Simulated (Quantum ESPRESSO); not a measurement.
# 1T-SnS2, 2 layers, AA stacking: a series in biaxial strain, part 3 of 7

What law, if any, do the results for 1T-SnS2, 2 layers, AA stacking follow against biaxial strain?

Quantum ESPRESSO 7.5; plane-wave DFT, PBE, GBRV ultrasoft pseudopotentials.

So far. Step 2 (Variable-cell relaxation of the reference):  The last row is no step: it is a fresh SCF in the final cell with a new plane-wave basis, +22 meV from the row before, a sign that the cell is biased by the basis (Pulay stress). Step 3 (Relaxing the ions, -4 %): The relaxation lowers the energy by 11 meV an atom.

## Step 4: SCF with pw.x, -4 %

The self-consistent run of this member.

Level of this step: plane-wave DFT, PBE, GBRV ultrasoft pseudopotentials (Quantum ESPRESSO 7.5).

m0.scf.in

```
&control
  prefix = 'm0.scf'
  outdir = './out'
  pseudo_dir = './pseudo'
  calculation = 'scf'
  tprnfor = .true.
/
&system
  ibrav = 0
  nat = 6
  ntyp = 2
  ecutwfc = 40
  ecutrho = 200
  occupations = 'smearing'
  smearing = 'fd'
  degauss = 0.002
  nbnd = 30
/
&electrons
  conv_thr = 1e-09
  mixing_beta = 0.4
  electron_maxstep = 120
  mixing_mode = 'plain'
/
ATOMIC_SPECIES
  S   32.0600  s_pbe_v1.4.uspp.F.UPF
  Sn  118.7100  sn_pbe_v1.4.uspp.F.UPF
CELL_PARAMETERS angstrom
  3.50222923104000 0.00000000000000 0.00000000000000
  -1.75111461504000 3.03301948320000 0.00000000000000
  0.00000000000000 0.00000000000000 21.83033368500000
ATOMIC_POSITIONS crystal
  S   0.666666666700 0.333333333300 0.290436139500
  Sn  0.000000000000 0.000000000000 0.360972263900
  S   0.333333333300 0.666666666700 0.431441720900
  S   0.666666666700 0.333333333300 0.568558279100
  Sn  0.000000000000 0.000000000000 0.639027736100
  S   0.333333333300 0.666666666700 0.709563860500
K_POINTS automatic
  12 12 1 0 0 0
```

Started as:

```console
$ OMP_NUM_THREADS=1 mpirun -n 4 pw.x -nk 4 -in m0.scf.in > m0.scf.out
```

What it wrote:

```text
[banner, memory and clock lines left out]
Program PWSCF v.7.5 starts
[citation notice left out]

[...]
Message from routine setup:
[...]
bravais-lattice index     =            0
     lattice parameter (alat)  =       6.6183  a.u.
     unit-cell volume          =    1564.8645 (a.u.)^3
     number of atoms/cell      =            6
     number of atomic types    =            2
     number of electrons       =        52.00
     number of Kohn-Sham states=           30
     kinetic-energy cutoff     =      40.0000  Ry
     charge density cutoff     =     200.0000  Ry
     scf convergence threshold =      1.0E-09
     mixing beta               =       0.4000
     number of iterations used =            8  plain     mixing
     Exchange-correlation=  SLA  PW   PBX  PBC
                           (   1   4   3   4   0   0   0)

[...]
PseudoPot. # 1 for S  read from file:
     ./pseudo/s_pbe_v1.4.uspp.F.UPF
     Pseudo is Ultrasoft + core correction, Zval =  6.0
     Generated by new atomic code, or converted to UPF format
     Using radial grid of  907 points,  6 beta functions with:
                l(1) =   0
                l(2) =   0
                l(3) =   1
                l(4) =   1
                l(5) =   2
                l(6) =   2
     Q(r) pseudized with  8 coefficients,  rinner =    1.300   1.300   1.300
                                                       1.300   1.300

     PseudoPot. # 2 for Sn read from file:
     ./pseudo/sn_pbe_v1.4.uspp.F.UPF
     Pseudo is Ultrasoft + core correction, Zval = 14.0
     Generated by new atomic code, or converted to UPF format
     Using radial grid of  891 points,  6 beta functions with:
                l(1) =   0
                l(2) =   0
                l(3) =   1
                l(4) =   1
                l(5) =   2
                l(6) =   2
     Q(r) pseudized with  8 coefficients,  rinner =    1.350   1.350   1.350
                                                       1.350   1.350

     atomic species   valence    mass     pseudopotential
     S                 6.00    32.06000     S ( 1.00)
     Sn               14.00   118.71000     Sn( 1.00)

     12 Sym. Ops., with inversion, found

[...]
number of k points=    19  Fermi-Dirac smearing, width (Ry)=  0.0020
[...]
Dense  grid:    74603 G-vectors     FFT dimensions: (  30,  30, 192)

     Smooth grid:    53381 G-vectors     FFT dimensions: (  27,  27, 180)

     Initial potential from superposition of free atoms

     starting charge      49.9998, renormalised to      52.0000

     negative rho (up, down):  1.231E-04 0.000E+00
     Starting wfcs are   34 randomized atomic wfcs

     per-process dynamical memory:    66.9 Mb

     Self-consistent Calculation

     iteration #  1     ecut=    40.00 Ry     beta= 0.40
     Davidson diagonalization with overlap
     ethr =  1.00E-02,  avg # of iterations =  3.0

     negative rho (up, down):  1.497E-06 0.000E+00

     total energy              =    -414.80003662 Ry
     estimated scf accuracy    <       1.00872880 Ry

     iteration #  2     ecut=    40.00 Ry     beta= 0.40
[...]
negative rho (up, down):  8.841E-08 0.000E+00

[...]
total energy              =    -414.97448407 Ry
     estimated scf accuracy    <       0.16804982 Ry

     iteration #  3     ecut=    40.00 Ry     beta= 0.40
[...]
negative rho (up, down):  1.060E-07 0.000E+00

[...]
total energy              =    -414.99755283 Ry
     estimated scf accuracy    <       0.01649916 Ry

     iteration #  4     ecut=    40.00 Ry     beta= 0.40
[...]
negative rho (up, down):  2.364E-06 0.000E+00

[...]
total energy              =    -414.99958584 Ry
     estimated scf accuracy    <       0.00518660 Ry

     iteration #  5     ecut=    40.00 Ry     beta= 0.40
[...]
negative rho (up, down):  1.627E-05 0.000E+00

[...]
total energy              =    -414.99962945 Ry
     estimated scf accuracy    <       0.00985233 Ry

     iteration #  6     ecut=    40.00 Ry     beta= 0.40
[...]
negative rho (up, down):  2.382E-05 0.000E+00

[...]
total energy              =    -415.00022771 Ry
     estimated scf accuracy    <       0.00113770 Ry

[...]
iteration # 12     ecut=    40.00 Ry     beta= 0.40
[...]
negative rho (up, down):  3.133E-05 0.000E+00

[...]
total energy              =    -415.00055684 Ry
     estimated scf accuracy    <       0.00000027 Ry

     iteration # 13     ecut=    40.00 Ry     beta= 0.40
[...]
negative rho (up, down):  3.147E-05 0.000E+00

[...]
total energy              =    -415.00055689 Ry
     estimated scf accuracy    <          7.2E-09 Ry

     iteration # 14     ecut=    40.00 Ry     beta= 0.40
[...]
negative rho (up, down):  3.156E-05 0.000E+00

[...]
total energy              =    -415.00055689 Ry
     estimated scf accuracy    <          8.5E-09 Ry

     iteration # 15     ecut=    40.00 Ry     beta= 0.40
[...]
negative rho (up, down):  3.168E-05 0.000E+00

[...]
End of self-consistent calculation

          k = 0.0000 0.0000 0.0000 (  6731 PWs)   bands (ev):

   -19.8306 -19.8306 -19.8305 -19.8305 -19.7588 -19.7587 -19.7226 -19.7226
   -19.7226 -19.7226 -12.9771 -12.8984 -11.2218 -11.0525  -4.7279  -4.1742
    -0.8259   0.1255   0.8007   0.8007   0.8464   0.8464   1.1888   1.1888
     1.2450   1.2450   3.8282   4.4950   5.4231   5.4531

          k = 0.0000 0.0962 0.0000 (  6731 PWs)   bands (ev):

   -19.8352 -19.8352 -19.8235 -19.8235 -19.7542 -19.7541 -19.7284 -19.7284
   -19.7233 -19.7233 -12.8889 -12.8104 -11.1477 -10.9806  -4.6930  -4.1726
    -0.7893   0.0393   0.1712   0.3424   0.5687   0.6251   0.8308   0.8564
     1.2149   1.2829   4.1825   4.6355   5.8497   5.8936

[...]
the Fermi energy is     1.9399 ev

!    total energy              =    -415.00055689 Ry
     estimated scf accuracy    <          7.6E-10 Ry
     smearing contrib. (-TS)   =      -0.00000000 Ry
     internal energy E=F+TS    =    -415.00055689 Ry

     The total energy is F=E-TS. E is the sum of the following terms:
     one-electron contribution =   -1617.92330092 Ry
     hartree contribution      =     828.81777737 Ry
     xc contribution           =    -120.13460184 Ry
     ewald contribution        =     494.23956850 Ry

     convergence has been achieved in  15 iterations

     negative rho (up, down):  3.168E-05 0.000E+00

     Forces acting on atoms (cartesian axes, Ry/au):

     atom    1 type  1   force =     0.00000000    0.00000000   -0.00328938
     atom    2 type  2   force =     0.00000000   -0.00000000   -0.00221698
     atom    3 type  1   force =     0.00000000    0.00000000   -0.00069938
     atom    4 type  1   force =     0.00000000    0.00000000    0.00069938
     atom    5 type  2   force =    -0.00000000   -0.00000000    0.00221698
     atom    6 type  1   force =     0.00000000    0.00000000    0.00328938

     Total force =     0.005696     Total SCF correction =     0.000087

[...]
```

Wall time 44 s (4 MPI ranks of Arm Neoverse V1, shared host); peak memory 0.62 GiB; 3 min of CPU time.

Read from the output:

- free energy: -5646.3702 eV
- Fermi energy: 1.940 eV
- valence top, on the run's zero: 1.283 eV
- conduction bottom, on the run's zero: 2.561 eV
- gap by band count: 1.278 eV

## Step 5: Electrostatic potential, -4 %

plot_num = 11 writes the bare and Hartree potential, from which vacuum levels or, in a crystal, the mean potential are read.

m0.pot.in

```
&inputpp
  prefix = 'm0.scf'
  outdir = './out'
  filplot = 'm0.pot.dat'
  plot_num = 11
/
```

Started as:

```console
$ OMP_NUM_THREADS=1 mpirun -n 4 pp.x -in m0.pot.in > m0.pot.out
```

What it wrote:

```text
[banner, memory and clock lines left out]
Program POST-PROC v.7.5 starts

          URL

     ./out/m0.scf.save/

     IMPORTANT: XC functional enforced from input :
     Exchange-correlation= PBE
                           (   1   4   3   4   0   0   0)
     Any further DFT definition will be discarded
     Please, verify this is what you really want

     negative rho (up, down):  3.168E-05 0.000E+00

     Calling punch_plot, plot_num =  11
     Writing data to file  m0.pot.dat
     Message from routine chdens:
     namelist plot not found or invalid, exiting
```

Run time: 1 s. Hardware: 4 MPI ranks; peak memory 0.09 GiB; 3.8 s of CPU time.

This step gave:

| Item | Value |
| --- | --- |
| slope of the potential below | -7.01e-5 eV/Å |
| lower vacuum line continued to the bottom atoms, over the valence top | 6.310 eV |
| vacuum level at the lower face over the valence top of the mesh | 6.311 eV |

Electrostatic potential energy of an electron; zero at the highest filled level of the SCF mesh. Table of potential energy, planar mean by z:

| z (Å) | potential energy, planar mean (eV) |
| --- | --- |
| 0.0 | 6.31 |
| 0.5 | 6.31 |
| 1.0 | 6.31 |
| 1.5 | 6.31 |
| 2.0 | 6.31 |
| 2.5 | 6.31 |
| 3.0 | 6.31 |
| 3.5 | 6.30 |
| 4.0 | 6.28 |
| 4.5 | 6.18 |
| 5.0 | 5.69 |
| 5.5 | 3.26 |
| 6.0 | -5.53 |
| 6.5 | -9.47 |
| 7.0 | -4.88 |
| 7.5 | -10.8 |
| 8.0 | -13.6 |
| 8.5 | -7.15 |
| 9.0 | -6.68 |
| 9.5 | -9.36 |
| 10.0 | -0.407 |
| 10.5 | 4.75 |
| 11.0 | 5.50 |
| 11.5 | 3.80 |
| 12.0 | -4.04 |
| 12.5 | -9.87 |
| 13.0 | -5.07 |
| 13.5 | -9.73 |
| 14.0 | -14.0 |
| 14.5 | -8.17 |
| 15.0 | -5.78 |
| 15.5 | -9.75 |
| 16.0 | -1.86 |
| 16.5 | 4.53 |
| 17.0 | 5.94 |
| 17.5 | 6.23 |
| 18.0 | 6.29 |
| 18.5 | 6.31 |
| 19.0 | 6.31 |
| 19.5 | 6.31 |
| 20.0 | 6.31 |
| 20.5 | 6.31 |
| 21.0 | 6.31 |
| 21.5 | 6.31 |

[end of part 3 of 7]

[Logs are printed without paths, hosts, clocks, repeated set-up lines and the standing remarks that a program may print on its own settings, such as how far it seeks lower states.]

[Hosts, paths, dates, database ids (printed as entryN), source tags and the programs' standing remarks are cut or masked in the printed files.]

[Maps of the electrostatic potential energy from the unnamed code leave out the sawtooth potential of an applied field or a dipole correction, so their vacuum need not be flat; planar profiles and work functions include it.]
